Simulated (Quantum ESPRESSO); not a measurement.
# ordered Ga(1-x)Al(x)As in the cubic cell: a series in the share x of Al, part 2 of 6

What law, if any, do the results for ordered Ga(1-x)Al(x)As in the cubic cell follow against the share x of Al?

Quantum ESPRESSO 7.5; plane-wave DFT, LDA, GBRV ultrasoft pseudopotentials.

So far. Step 2 (Variable-cell relaxation, 0):  The last row is no step: it is a fresh SCF in the final cell with a new plane-wave basis, +3 meV from the row before.

## Step 3: Self-consistent run, 0

The self-consistent run of this member.

Contents of m0.scf.in:

```
&control
  prefix = 'm0.scf'
  outdir = './out'
  pseudo_dir = './pseudo'
  calculation = 'scf'
  tprnfor = .true.
/
&system
  ibrav = 0
  nat = 8
  ntyp = 2
  ecutwfc = 40
  ecutrho = 200
  occupations = 'fixed'
  nbnd = 52
/
&electrons
  conv_thr = 1e-09
  mixing_beta = 0.6
  electron_maxstep = 120
/
ATOMIC_SPECIES
  Ga  69.7230  ga_lda_v1.4.uspp.F.UPF
  As  74.9216  as_lda_v1.uspp.F.UPF
CELL_PARAMETERS angstrom
  5.60851547300000 0.00000000000000 0.00000000000000
  0.00000000000000 5.60851547300000 0.00000000000000
  0.00000000000000 0.00000000000000 5.60851547300000
ATOMIC_POSITIONS crystal
  Ga  0.000000000000 0.000000000000 0.000000000000
  Ga  0.500000000000 0.500000000000 0.000000000000
  Ga  0.500000000000 0.000000000000 0.500000000000
  Ga  0.000000000000 0.500000000000 0.500000000000
  As  0.250000000700 0.250000000700 0.250000000700
  As  0.749999999300 0.749999999300 0.250000000700
  As  0.749999999300 0.250000000700 0.749999999300
  As  0.250000000700 0.749999999300 0.749999999300
K_POINTS automatic
  6 6 6 0 0 0
```

Started as:

```console
OMP_NUM_THREADS=1 mpirun -n 4 pw.x -nk 4 -in m0.scf.in > m0.scf.out
```

Log:

```text
[banner, memory and clock lines left out]
Program PWSCF v.7.5 starts
[citation notice left out]

[...]
Message from routine setup:
[...]
bravais-lattice index     =            0
     lattice parameter (alat)  =      10.5986  a.u.
     unit-cell volume          =    1190.5301 (a.u.)^3
     number of atoms/cell      =            8
     number of atomic types    =            2
     number of electrons       =        96.00
     number of Kohn-Sham states=           52
     kinetic-energy cutoff     =      40.0000  Ry
     charge density cutoff     =     200.0000  Ry
     scf convergence threshold =      1.0E-09
     mixing beta               =       0.6000
     number of iterations used =            8  plain     mixing
     Exchange-correlation= SLA  PZ   NOGX NOGC
                           (   1   1   0   0   0   0   0)

[...]
PseudoPot. # 1 for Ga read from file:
     ./pseudo/ga_lda_v1.4.uspp.F.UPF
     Pseudo is Ultrasoft + core correction, Zval = 19.0
     Generated by new atomic code, or converted to UPF format
     Using radial grid of  871 points,  6 beta functions with:
                l(1) =   0
                l(2) =   0
                l(3) =   1
                l(4) =   1
                l(5) =   2
                l(6) =   2
     Q(r) pseudized with  8 coefficients,  rinner =    1.250   1.250   1.250
                                                       1.250   1.250

     PseudoPot. # 2 for As read from file:
     ./pseudo/as_lda_v1.uspp.F.UPF
     Pseudo is Ultrasoft + core correction, Zval =  5.0
     Generated by new atomic code, or converted to UPF format
     Using radial grid of  875 points,  6 beta functions with:
                l(1) =   0
                l(2) =   0
                l(3) =   1
                l(4) =   1
                l(5) =   2
                l(6) =   2
     Q(r) pseudized with  8 coefficients,  rinner =    1.300   1.300   1.300
                                                       1.300   1.300

     atomic species   valence    mass     pseudopotential
     Ga               19.00    69.72300     Ga( 1.00)
     As                5.00    74.92160     As( 1.00)

     24 Sym. Ops. (no inversion) found

[...]
number of k points=    20
[...]
Dense  grid:    57051 G-vectors     FFT dimensions: (  48,  48,  48)

     Smooth grid:    40651 G-vectors     FFT dimensions: (  45,  45,  45)

     Initial potential from superposition of free atoms

     starting charge      91.9992, renormalised to      96.0000
     Starting wfcs are   64 randomized atomic wfcs

     per-process dynamical memory:    64.8 Mb

     Self-consistent Calculation

     iteration #  1     ecut=    40.00 Ry     beta= 0.60
     Davidson diagonalization with overlap
     ethr =  1.00E-02,  avg # of iterations =  3.0

     total energy              =   -1804.48973058 Ry
     estimated scf accuracy    <      25.51206118 Ry

     iteration #  2     ecut=    40.00 Ry     beta= 0.60
[...]
total energy              =   -1817.67752920 Ry
     estimated scf accuracy    <      15.39466229 Ry

     iteration #  3     ecut=    40.00 Ry     beta= 0.60
[...]
total energy              =   -1819.19562261 Ry
     estimated scf accuracy    <       1.05339452 Ry

     iteration #  4     ecut=    40.00 Ry     beta= 0.60
[...]
total energy              =   -1819.26577393 Ry
     estimated scf accuracy    <       0.11773402 Ry

     iteration #  5     ecut=    40.00 Ry     beta= 0.60
[...]
total energy              =   -1819.29761266 Ry
     estimated scf accuracy    <       0.00043062 Ry

     iteration #  6     ecut=    40.00 Ry     beta= 0.60
[...]
total energy              =   -1819.29846322 Ry
     estimated scf accuracy    <       0.00013476 Ry

[...]
iteration # 10     ecut=    40.00 Ry     beta= 0.60
[...]
total energy              =   -1819.29846954 Ry
     estimated scf accuracy    <          7.9E-09 Ry

     iteration # 11     ecut=    40.00 Ry     beta= 0.60
[...]
total energy              =   -1819.29846958 Ry
     estimated scf accuracy    <       0.00000005 Ry

     iteration # 12     ecut=    40.00 Ry     beta= 0.60
[...]
total energy              =   -1819.29846959 Ry
     estimated scf accuracy    <          2.1E-09 Ry

     iteration # 13     ecut=    40.00 Ry     beta= 0.60
[...]
End of self-consistent calculation

          k = 0.0000 0.0000 0.0000 (  5041 PWs)   bands (ev):

   -86.6963 -86.6963 -86.6963 -86.6963 -86.6963 -86.6963 -86.6960 -86.6960
   -86.6960 -86.6959 -86.6959 -86.6959  -7.7186  -7.7186  -7.7186  -7.5959
    -7.5959  -7.5959  -7.5419  -7.5419  -7.5419  -7.5419  -7.5419  -7.5419
    -7.5384  -7.5384  -7.5384  -7.5095  -7.5095  -7.4952  -7.4952  -7.4952
    -5.6837  -3.0704  -3.0704  -3.0704   0.2794   0.2794   0.2794   4.5091
     4.5091   4.5091   4.5091   4.5091   4.5091   7.2824   7.2824   7.2824
     7.7520   8.5798   8.5799   8.5800

          k = 0.0000 0.0000 0.1667 (  5089 PWs)   bands (ev):

   -86.6965 -86.6965 -86.6965 -86.6964 -86.6964 -86.6963 -86.6963 -86.6962
   -86.6962 -86.6961 -86.6961 -86.6961  -7.7154  -7.7154  -7.7123  -7.6074
    -7.5925  -7.5925  -7.5466  -7.5466  -7.5457  -7.5457  -7.5445  -7.5445
    -7.5362  -7.5336  -7.5336  -7.5110  -7.5086  -7.4970  -7.4970  -7.4961
    -5.5702  -3.4017  -3.0546  -3.0546   0.3234   0.3234   0.7431   4.2495
     4.2495   4.2961   4.2961   4.6271   4.6271   5.9765   6.9325   6.9325
     8.5441   9.0256   9.1226   9.1228

[...]
highest occupied, lowest unoccupied level (ev):     7.2824    7.7520

!    total energy              =   -1819.29846959 Ry
     estimated scf accuracy    <          2.1E-10 Ry

     The total energy is the sum of the following terms:
     one-electron contribution =   -1619.15630110 Ry
     hartree contribution      =     840.91852486 Ry
     xc contribution           =    -315.63198619 Ry
     ewald contribution        =    -725.42870716 Ry

     convergence has been achieved in  13 iterations

     Forces acting on atoms (cartesian axes, Ry/au):

     atom    1 type  1   force =     0.00000000    0.00000000    0.00000000
     atom    2 type  1   force =     0.00000000    0.00000000    0.00000000
     atom    3 type  1   force =     0.00000000    0.00000000    0.00000000
     atom    4 type  1   force =     0.00000000    0.00000000    0.00000000
     atom    5 type  2   force =    -0.00000000   -0.00000000   -0.00000000
     atom    6 type  2   force =     0.00000000    0.00000000   -0.00000000
     atom    7 type  2   force =     0.00000000   -0.00000000    0.00000000
     atom    8 type  2   force =    -0.00000000    0.00000000    0.00000000

     Total force =     0.000000     Total SCF correction =     0.000002
     SCF correction compared to forces is large: reduce conv_thr to get better values

[...]
```

Run time: 41 s. Hardware: 4 MPI ranks of Arm Neoverse V2, shared host; peak memory 0.57 GiB; 2.8 min of CPU time.

Read from the output:

| Property | Result |
| --- | --- |
| free energy | -24752.8167 eV |
| valence top, on the run's zero | 7.282 eV |
| conduction bottom, on the run's zero | 7.752 eV |
| gap by band count | 0.4697 eV |

(Part 2 of 6 ends here.)

[Logs are printed without paths, hosts, clocks, repeated set-up lines and the standing remarks that a program may print on its own settings, such as how far it seeks lower states.]

[Hosts, paths, dates, database ids (printed as entryN), source tags and the programs' standing remarks are cut or masked in the printed files.]

[Maps of the electrostatic potential energy from the unnamed code leave out the sawtooth potential of an applied field or a dipole correction, so their vacuum need not be flat; planar profiles and work functions include it.]
